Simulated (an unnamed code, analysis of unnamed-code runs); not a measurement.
# Li2O (Fm-3m): the host for defect calculations, part 2 of 2

Aim: the runs on the perfect crystal Li2O (Fm-3m) that a defect calculation needs first.

unnamed code; plane-wave PAW DFT, LDA; relaxation of the defect-free supercell from its symmetric sites (the session's first sound run).

So far: The starting structure; Defect free supercell relaxed from its symmetric sites.

### 3. Defect free supercell relaxed from displaced atoms

This step: plane-wave PAW DFT, LDA; relaxation of the defect-free supercell from random displacements, a test of the host's stability (unnamed code).

Input file pristine.rattled/input.yaml:

```yaml
crystal:
  lattice:
    - [0.0, 6.7408618159, 6.7408618159]
    - [6.7408618159, 0.0, 6.7408618159]
    - [8.9878157545, 8.9878157545, 0.0]
  atoms:
    - { symbol: Li, position: [0.25, 0.25, 0.1875] }
    - { symbol: Li, position: [0.0833333333, 0.0833333333, 0.0625] }
    - { symbol: O, position: [0.0, 0.0, 0.0] }
    - { symbol: Li, position: [0.25, 0.25, 0.4375] }
    - { symbol: Li, position: [0.0833333333, 0.0833333333, 0.3125] }
    - { symbol: O, position: [0.0, 0.0, 0.25] }
    - { symbol: Li, position: [0.25, 0.25, 0.6875] }
    - { symbol: Li, position: [0.0833333333, 0.0833333333, 0.5625] }
    - { symbol: O, position: [0.0, 0.0, 0.5] }
    - { symbol: Li, position: [0.25, 0.25, 0.9375] }
    - { symbol: Li, position: [0.0833333333, 0.0833333333, 0.8125] }
    - { symbol: O, position: [0.0, 0.0, 0.75] }
    - { symbol: Li, position: [0.25, 0.5833333333, 0.1875] }
    - { symbol: Li, position: [0.0833333333, 0.4166666667, 0.0625] }
    - { symbol: O, position: [0.0, 0.3333333333, 0.0] }
    - { symbol: Li, position: [0.25, 0.5833333333, 0.4375] }
    - { symbol: Li, position: [0.0833333333, 0.4166666667, 0.3125] }
    - { symbol: O, position: [0.0, 0.3333333333, 0.25] }
    - { symbol: Li, position: [0.25, 0.5833333333, 0.6875] }
    - { symbol: Li, position: [0.0833333333, 0.4166666667, 0.5625] }
    - { symbol: O, position: [0.0, 0.3333333333, 0.5] }
    - { symbol: Li, position: [0.25, 0.5833333333, 0.9375] }
    - { symbol: Li, position: [0.0833333333, 0.4166666667, 0.8125] }
    - { symbol: O, position: [0.0, 0.3333333333, 0.75] }
    - { symbol: Li, position: [0.25, 0.9166666667, 0.1875] }
    - { symbol: Li, position: [0.0833333333, 0.75, 0.0625] }
    - { symbol: O, position: [0.0, 0.6666666667, 0.0] }
    - { symbol: Li, position: [0.25, 0.9166666667, 0.4375] }
    - { symbol: Li, position: [0.0833333333, 0.75, 0.3125] }
    - { symbol: O, position: [0.0, 0.6666666667, 0.25] }
[... 72 atom lines left out ...]
    - { symbol: Li, position: [0.9166666667, 0.9166666667, 0.6875] }
    - { symbol: Li, position: [0.75, 0.75, 0.5625] }
    - { symbol: O, position: [0.6666666667, 0.6666666667, 0.5] }
    - { symbol: Li, position: [0.9166666667, 0.9166666667, 0.9375] }
    - { symbol: Li, position: [0.75, 0.75, 0.8125] }
    - { symbol: O, position: [0.6666666667, 0.6666666667, 0.75] }
basis:
  ecutwfc: 420
  xc_grid: 2
hamiltonian:
  xc: lda
kpoints:
  mp_grid: { grid: [1, 1, 1] }
scf:
  occupations: { method: fermi_dirac, width: 0.01 }
  max_iter: 80
output:
  forces: true
relax:
  f_tol: 0.01
  max_steps: 120
  random_displacement: { amplitude: 0.08, seed: 57 }
checkpoint:
  write: "../pristine.rattled.run"
  compress: false
  write_wavefunctions: false
  write_every: 100000
```

Run with:

```sh
$ dft run input.yaml --threads 4 --pin off --max-ram 7536MiB --backend cpu --events-out ev --progress --plain --runs-dir out
```

Numbers of over 12 decimals in the logs are rounded to 6 here.

What it wrote:

```text
[...]
Crystal: 108 atoms, lattice volume = 816.799 Å³
Basis set: ecut = 420 eV, 15989 PW (Γ), exchange–correlation on 128×128×180 points (8 copies of the dense FFT grid, shifted against one another)
Bands: 324, of which v1, the nominal top of the filled ones, is band 216 counted from 1 (215 counted from 0)
Symmetry: 1 space group operations
k-points: 1
[...]
SCF iter   1: F=—  HF=-34626.879774 eV  |F-HF|=—  |Δ(HF+E_count)|=         —  Δρ=1.60e-2  dr2=1.74e0  ethr=1.77e-3  ⟨swp⟩=5.0  Hψ=1259  notcnv=0  defer=72
[...]
SCF iter   7: F=-34626.032845 eV  HF=-34626.032845 eV  |F-HF|=1.00e-7  |Δ(HF+E_count)|=   1.08e-6  Δρ=3.80e-6  dr2=1.66e-7  ethr=5.79e-10  ⟨swp⟩=3.0  Hψ=688  notcnv=0
SCF 1 converged in 7 iterations: F = -34626.032845 eV  dr2 = 1.66e-7
[...]
relax step   1: F+E_penalty+E_count = -34626.03284511 eV  Δ(F+E_penalty+E_count) = +0.000e0 eV  max|allowed force component| = 1.083e0 eV/Å  Δτ_max = 0.0000 Å  (7 SCF iters, dr2 threshold 2.50e-6 eV, accepted)
[... the SCF cycles and remarks between the steps are left out from here to the last step ...]
relax step   2: F+E_penalty+E_count = -34627.43692649 eV  Δ(F+E_penalty+E_count) = -1.404e0 eV  max|allowed force component| = 6.605e-1 eV/Å  Δτ_max = 0.0456 Å  (6 SCF iters, dr2 threshold 7.33e-5 eV, accepted)
relax step   3: F+E_penalty+E_count = -34628.68972937 eV  Δ(F+E_penalty+E_count) = -1.253e0 eV  max|allowed force component| = 2.176e-2 eV/Å  Δτ_max = 0.0750 Å  (6 SCF iters, dr2 threshold 2.73e-5 eV, accepted)
relax step   4: F+E_penalty+E_count = -34628.68973027 eV  Δ(F+E_penalty+E_count) = -9.012e-7 eV  max|allowed force component| = 2.174e-2 eV/Å  Δτ_max = 0.0000 Å  (6 SCF iters, accepted)
relax step   5: F+E_penalty+E_count = -34628.67841106 eV  Δ(F+E_penalty+E_count) = +1.132e-2 eV  max|allowed force component| = 4.577e-2 eV/Å  Δτ_max = 0.0080 Å  (6 SCF iters, rejected (line search))
SCF iter   1: F=—  HF=-34628.691863 eV  |F-HF|=—  |Δ(HF+E_count)|=         —  Δρ=8.26e-4  dr2=3.74e-3  ethr=8.73e-6  ⟨swp⟩=3.0  Hψ=546  notcnv=0  defer=97
[...]
SCF iter   6: F=-34628.691183 eV  HF=-34628.691183 eV  |F-HF|=1.06e-9  |Δ(HF+E_count)|=   2.32e-9  Δρ=3.53e-7  dr2=1.81e-9  ethr=4.38e-12  ⟨swp⟩=1.0  Hψ=663  notcnv=0
SCF 6 converged in 6 iterations: F = -34628.691183 eV  dr2 = 1.81e-9
relax step   6: F+E_penalty+E_count = -34628.69118291 eV  Δ(F+E_penalty+E_count) = -1.453e-3 eV  max|allowed force component| = 8.251e-3 eV/Å  Δτ_max = 0.0039 Å  (6 SCF iters, accepted)
SCF converged after 6 iterations
Free energy (F): -34628.691183 eV
[...]
Internal energy: -34628.691183 eV  (E = F + TS)
E sigma→0 (E₀):  -34628.691183 eV
Fermi energy:    6.076047 eV
[...]
--- Forces (eV/Å), atoms counted from 1 ---
  atom   1  Li    -0.00269455     0.00530188    -0.00256296
  atom   2  Li    -0.00218185    -0.00451202    -0.00099271
  atom   3  O      0.00076796    -0.00006368    -0.00029693
  atom   4  Li     0.00381987    -0.00645907     0.00091715
  atom   5  Li     0.00182237    -0.00095794    -0.00474046
  atom   6  O      0.00068885     0.00034323     0.00206203
  atom   7  Li     0.00082695     0.00533468     0.00424928
  atom   8  Li     0.00021604    -0.00088020    -0.00015898
  atom   9  O     -0.00026276    -0.00154323     0.00252714
  atom  10  Li     0.00100913    -0.00006743    -0.00013218
  atom  11  Li    -0.00351438    -0.00307011     0.00298982
  atom  12  O      0.00044430     0.00127210    -0.00083744
  atom  13  Li     0.00123318     0.00375592    -0.00198555
  atom  14  Li    -0.00360590     0.00179408    -0.00039463
  atom  15  O      0.00066575     0.00054245    -0.00212033
  atom  16  Li     0.00345105    -0.00059589     0.00040808
  atom  17  Li    -0.00618333    -0.00544905    -0.00224032
  atom  18  O     -0.00006210    -0.00121905     0.00206675
  atom  19  Li     0.00390616    -0.00182274    -0.00222623
  atom  20  Li     0.00345953     0.00555134     0.00367415
  atom  21  O     -0.00187549    -0.00101764     0.00020777
  atom  22  Li    -0.00367970    -0.00026063    -0.00068924
  atom  23  Li    -0.00040229     0.00228529     0.00287632
  atom  24  O      0.00138363     0.00034362    -0.00272708
  atom  25  Li     0.00419196    -0.00302305    -0.00148598
  atom  26  Li    -0.00233331     0.00188205     0.00566825
  atom  27  O      0.00060316    -0.00032594    -0.00220615
  atom  28  Li     0.00140878    -0.00039415    -0.00131433
  atom  29  Li    -0.00340919     0.00066461     0.00143419
  atom  30  O      0.00048235    -0.00182255    -0.00049954
  atom  31  Li    -0.00153330    -0.00091421     0.00024605
  atom  32  Li     0.00155313    -0.00223277    -0.00201496
  atom  33  O     -0.00048297    -0.00229341     0.00017589
  atom  34  Li     0.00197043    -0.00002816     0.00167434
  atom  35  Li    -0.00223965    -0.00038808     0.00147605
  atom  36  O     -0.00071409     0.00040325     0.00044658
  atom  37  Li     0.00362089    -0.00649830     0.00009822
  atom  38  Li    -0.00623799    -0.00264795    -0.00332368
  atom  39  O      0.00184912     0.00358751     0.00020308
  atom  40  Li     0.00482801     0.00478226    -0.00397887
  atom  41  Li     0.00117537     0.00415853     0.00066598
  atom  42  O     -0.00124346     0.00151308     0.00197278
  atom  43  Li    -0.00639546     0.00146051     0.00007471
  atom  44  Li    -0.00107305    -0.00657743    -0.00152200
  atom  45  O     -0.00081868     0.00075477     0.00168685
  atom  46  Li     0.00684549     0.00310126    -0.00582093
  atom  47  Li    -0.00426752     0.00281921     0.00321684
  atom  48  O      0.00215388     0.00041611    -0.00254978
  atom  49  Li    -0.00072197     0.00087276     0.00267877
  atom  50  Li    -0.00040898    -0.00420642    -0.00067994
  atom  51  O      0.00141891     0.00112317    -0.00104415
  atom  52  Li    -0.00191180    -0.00220235     0.00283965
  atom  53  Li     0.00141755     0.00525793     0.00288947
  atom  54  O     -0.00023005     0.00010694     0.00050702
  atom  55  Li     0.00679724     0.00043060    -0.00123103
  atom  56  Li     0.00325964    -0.00084428     0.00530107
  atom  57  O     -0.00266471    -0.00236092    -0.00151277
  atom  58  Li     0.00296915     0.00320849     0.00142602
  atom  59  Li    -0.00825055    -0.00079041     0.00024784
  atom  60  O      0.00242092     0.00060820    -0.00340308
  atom  61  Li     0.00475522    -0.00379006     0.00058002
  atom  62  Li     0.00071921     0.00009708    -0.00166700
  atom  63  O      0.00041496    -0.00046964    -0.00150294
  atom  64  Li    -0.00074688     0.00055248    -0.00122390
  atom  65  Li    -0.00190123    -0.00062017     0.00056770
  atom  66  O     -0.00008801     0.00014349     0.00180163
  atom  67  Li    -0.00251647    -0.00452345     0.00140610
  atom  68  Li    -0.00060214     0.00157376    -0.00124272
  atom  69  O     -0.00039755     0.00013027     0.00038635
  atom  70  Li    -0.00304731     0.00388791    -0.00148805
  atom  71  Li     0.00018888     0.00281594    -0.00020853
  atom  72  O      0.00139232    -0.00015964     0.00022354
  atom  73  Li    -0.00046830     0.00216434    -0.00106367
  atom  74  Li    -0.00130161     0.00453780     0.00179272
  atom  75  O     -0.00061435     0.00064286     0.00141944
  atom  76  Li     0.00387878     0.00534367    -0.00059332
  atom  77  Li     0.00052435    -0.00564585     0.00174700
  atom  78  O      0.00007724    -0.00077270     0.00043863
  atom  79  Li     0.00068432    -0.00253148     0.00380712
  atom  80  Li    -0.00688181     0.00048392     0.00095753
  atom  81  O      0.00179438     0.00054297     0.00176166
  atom  82  Li    -0.00238908    -0.00646101     0.00262277
  atom  83  Li     0.00584234    -0.00062480     0.00087612
  atom  84  O      0.00045631     0.00163493    -0.00200512
  atom  85  Li    -0.00111507    -0.00126673     0.00308104
  atom  86  Li    -0.00437816     0.00367853     0.00060032
  atom  87  O     -0.00004278    -0.00039394    -0.00005963
  atom  88  Li    -0.00401129     0.00720737     0.00227559
  atom  89  Li    -0.00238987     0.00440929    -0.00112170
  atom  90  O     -0.00029480    -0.00340155     0.00074917
  atom  91  Li     0.00574828     0.00216160    -0.00404055
  atom  92  Li     0.00291550    -0.00454203     0.00107659
  atom  93  O      0.00054645    -0.00305159    -0.00000343
  atom  94  Li     0.00382589    -0.00295585     0.00091215
  atom  95  Li     0.00105485    -0.00358063    -0.00592778
  atom  96  O     -0.00265590     0.00112000    -0.00110254
  atom  97  Li     0.00057903     0.00442202    -0.00234171
  atom  98  Li     0.00297117     0.00468704     0.00271725
  atom  99  O      0.00098368     0.00048251    -0.00080116
  atom 100  Li    -0.00121504    -0.00256386    -0.00763715
  atom 101  Li    -0.00300246     0.00284198     0.00088262
  atom 102  O     -0.00060748     0.00038070     0.00032973
  atom 103  Li     0.00628117     0.00153116    -0.00041525
  atom 104  Li    -0.00716973    -0.00109020    -0.00350773
  atom 105  O      0.00022433     0.00003638     0.00027038
  atom 106  Li     0.00017800    -0.00155750     0.00153821
  atom 107  Li    -0.00159892    -0.00556123     0.00137438
  atom 108  O      0.00013640    -0.00015313    -0.00045768
  max |Σ_I F_I| component: 1.52e-6 eV/Å
--- Relaxed structure (6 steps of the walk, 5 accepted, 0 SCFs on fresh bases) ---
  F+E_penalty+E_count = -34628.69118291 eV   max|allowed force component| = 8.251e-3 eV/Å
  atoms:
    - { symbol: Li, position: [0.250133, 0.250428, 0.187223] }
    - { symbol: Li, position: [0.083956, 0.083467, 0.061985] }
    - { symbol: O, position: [0.000355, 7.99935266606101e-5, -0.000374] }
    - { symbol: Li, position: [0.250605, 0.249641, 0.437388] }
    - { symbol: Li, position: [0.084054, 0.083586, 0.311701] }
    - { symbol: O, position: [0.000451, 0.000120, 0.249578] }
    - { symbol: Li, position: [0.250058, 0.250072, 0.687219] }
    - { symbol: Li, position: [0.083773, 0.083530, 0.561874] }
    - { symbol: O, position: [0.000477, 9.274899123707753e-5, 0.499563] }
    - { symbol: Li, position: [0.250323, 0.250123, 0.937264] }
    - { symbol: Li, position: [0.083712, 0.083427, 0.812074] }
    - { symbol: O, position: [0.000405, 4.9604358029080146e-5, 0.749588] }
    - { symbol: Li, position: [0.250252, 0.583539, 0.187142] }
    - { symbol: Li, position: [0.083714, 0.417011, 0.061901] }
    - { symbol: O, position: [0.000409, 0.333477, -0.000410] }
    - { symbol: Li, position: [0.250401, 0.583208, 0.437239] }
    - { symbol: Li, position: [0.083822, 0.416943, 0.312120] }
    - { symbol: O, position: [0.000356, 0.333516, 0.249595] }
    - { symbol: Li, position: [0.250512, 0.583250, 0.687219] }
    - { symbol: Li, position: [0.083690, 0.416836, 0.561710] }
    - { symbol: O, position: [0.000397, 0.333408, 0.499616] }
    - { symbol: Li, position: [0.250267, 0.583513, 0.937385] }
    - { symbol: Li, position: [0.083762, 0.416828, 0.811852] }
    - { symbol: O, position: [0.000458, 0.333400, 0.749557] }
    - { symbol: Li, position: [0.250557, 0.916544, 0.187224] }
    - { symbol: Li, position: [0.083535, 0.750198, 0.062006] }
    - { symbol: O, position: [0.000349, 0.666789, -0.000394] }
    - { symbol: Li, position: [0.250388, 0.916721, 0.437254] }
    - { symbol: Li, position: [0.083671, 0.750272, 0.311942] }
    - { symbol: O, position: [0.000303, 0.666836, 0.249623] }
    - { symbol: Li, position: [0.250246, 0.916774, 0.687299] }
    - { symbol: Li, position: [0.084093, 0.750065, 0.561813] }
    - { symbol: O, position: [0.000442, 0.666803, 0.499564] }
    - { symbol: Li, position: [0.250302, 0.916572, 0.937319] }
    - { symbol: Li, position: [0.083812, 0.750150, 0.811894] }
    - { symbol: O, position: [0.000480, 0.666724, 0.749556] }
    - { symbol: Li, position: [0.583929, 0.249764, 0.187373] }
    - { symbol: Li, position: [0.417119, 0.083785, 0.061949] }
    - { symbol: O, position: [0.333695, 0.000182, -0.000453] }
    - { symbol: Li, position: [0.583733, 0.250100, 0.437057] }
    - { symbol: Li, position: [0.417125, 0.083553, 0.311725] }
    - { symbol: O, position: [0.333731, 0.000156, 0.249553] }
    - { symbol: Li, position: [0.583402, 0.250257, 0.687446] }
    - { symbol: Li, position: [0.417392, 0.083365, 0.562034] }
    - { symbol: O, position: [0.333755, 8.168336280642285e-5, 0.499593] }
    - { symbol: Li, position: [0.583906, 0.250149, 0.936944] }
    - { symbol: Li, position: [0.416845, 0.083710, 0.811891] }
    - { symbol: O, position: [0.333730, 0.000102, 0.749594] }
    - { symbol: Li, position: [0.583458, 0.583357, 0.187362] }
    - { symbol: Li, position: [0.417383, 0.416708, 0.061925] }
    - { symbol: O, position: [0.333737, 0.333576, -0.000446] }
    - { symbol: Li, position: [0.583575, 0.583242, 0.437480] }
    - { symbol: Li, position: [0.416967, 0.416840, 0.311794] }
    - { symbol: O, position: [0.333756, 0.333432, 0.249583] }
    - { symbol: Li, position: [0.583923, 0.583266, 0.687128] }
    - { symbol: Li, position: [0.417143, 0.416576, 0.561915] }
    - { symbol: O, position: [0.333761, 0.333373, 0.499571] }
    - { symbol: Li, position: [0.583622, 0.583386, 0.937135] }
    - { symbol: Li, position: [0.416950, 0.417145, 0.812019] }
    - { symbol: O, position: [0.333708, 0.333491, 0.749561] }
    - { symbol: Li, position: [0.583777, 0.916487, 0.187233] }
    - { symbol: Li, position: [0.417245, 0.750193, 0.061777] }
    - { symbol: O, position: [0.333736, 0.666805, -0.000445] }
    - { symbol: Li, position: [0.583586, 0.916798, 0.437274] }
    - { symbol: Li, position: [0.417101, 0.750141, 0.311990] }
    - { symbol: O, position: [0.333706, 0.666753, 0.249563] }
    - { symbol: Li, position: [0.583731, 0.916626, 0.687508] }
    - { symbol: Li, position: [0.417127, 0.750268, 0.561901] }
    - { symbol: O, position: [0.333776, 0.666716, 0.499582] }
    - { symbol: Li, position: [0.583425, 0.916990, 0.937220] }
    - { symbol: Li, position: [0.417172, 0.750220, 0.811745] }
    - { symbol: O, position: [0.333763, 0.666800, 0.749572] }
    - { symbol: Li, position: [0.916907, 0.250143, 0.187259] }
    - { symbol: Li, position: [0.750275, 0.083593, 0.061826] }
    - { symbol: O, position: [0.667027, 0.000124, -0.000456] }
    - { symbol: Li, position: [0.917021, 0.250029, 0.437100] }
    - { symbol: Li, position: [0.750697, 0.083259, 0.312016] }
    - { symbol: O, position: [0.667067, 8.142526143384288e-5, 0.249581] }
    - { symbol: Li, position: [0.917030, 0.249836, 0.687399] }
    - { symbol: Li, position: [0.750232, 0.083757, 0.562010] }
    - { symbol: O, position: [0.667117, 0.000120, 0.499610] }
    - { symbol: Li, position: [0.917018, 0.249878, 0.937516] }
    - { symbol: Li, position: [0.750638, 0.083306, 0.811763] }
    - { symbol: O, position: [0.667034, 0.000171, 0.749585] }
    - { symbol: Li, position: [0.916853, 0.583330, 0.187428] }
    - { symbol: Li, position: [0.750274, 0.417050, 0.061882] }
    - { symbol: O, position: [0.667146, 0.333422, -0.000434] }
    - { symbol: Li, position: [0.916596, 0.583670, 0.437318] }
    - { symbol: Li, position: [0.750315, 0.417032, 0.311869] }
    - { symbol: O, position: [0.667073, 0.333405, 0.249599] }
    - { symbol: Li, position: [0.917219, 0.583429, 0.687049] }
    - { symbol: Li, position: [0.750699, 0.416579, 0.561906] }
    - { symbol: O, position: [0.667067, 0.333424, 0.499606] }
    - { symbol: Li, position: [0.917157, 0.583181, 0.937263] }
    - { symbol: Li, position: [0.750828, 0.416899, 0.811797] }
    - { symbol: O, position: [0.667120, 0.333481, 0.749565] }
    - { symbol: Li, position: [0.916924, 0.916847, 0.187179] }
    - { symbol: Li, position: [0.750375, 0.750102, 0.061785] }
    - { symbol: O, position: [0.667041, 0.666783, -0.000444] }
    - { symbol: Li, position: [0.917220, 0.916863, 0.437301] }
    - { symbol: Li, position: [0.750276, 0.750308, 0.311918] }
    - { symbol: O, position: [0.666965, 0.666770, 0.249613] }
    - { symbol: Li, position: [0.917132, 0.916550, 0.687117] }
    - { symbol: Li, position: [0.750430, 0.750513, 0.561921] }
    - { symbol: O, position: [0.667043, 0.666818, 0.499594] }
    - { symbol: Li, position: [0.916909, 0.916614, 0.937336] }
    - { symbol: Li, position: [0.750609, 0.750042, 0.812023] }
    - { symbol: O, position: [0.667171, 0.666795, 0.749551] }
```

Elapsed: 14 s, on 4 threads of Intel Xeon 6975P-C (Granite Rapids), shared host; peak memory 1.1 GiB.

Step by step:

```tsv
step	energy less that of the first step (eV)	largest force component (eV/Å)
1	0.0000	1.0829
2	-1.4041	0.6605
3	-2.6569	0.0218
4	-2.6569	0.0217
5	-2.6456	0.0458
6	-2.6583	0.0083
```

Relaxation step 5 was tried and not accepted.

The relaxation ends 25 meV an atom lower than the displaced start, with a largest force component of 0.0083 eV/Å.

### 4. Outcome

| Item | Value |
| --- | --- |
| supercell relaxed in its symmetry less the displaced and relaxed one | 0.000 eV |

The energy fell by 2.658 eV from the randomly displaced start; the atoms end within 0.005 Å of the sites as typed, once the mean shift is taken out. The displaced cell ends within 0.01 eV of the symmetric one relaxed in its symmetry, so no lower structure shows in this supercell. All at zero temperature.

[Logs are printed without paths, hosts, clocks, repeated set-up lines and the standing remarks that a program may print on its own settings, such as how far it seeks lower states.]

[Hosts, paths, dates, database ids (printed as entryN), source tags and the programs' standing remarks are cut or masked in the printed files.]

[Runs of the host that timed out are not shown.]

[For some hosts the program warned that the k-mesh of the response run may be too coarse for force constants and the static dielectric constant; such warnings are not always shown.]
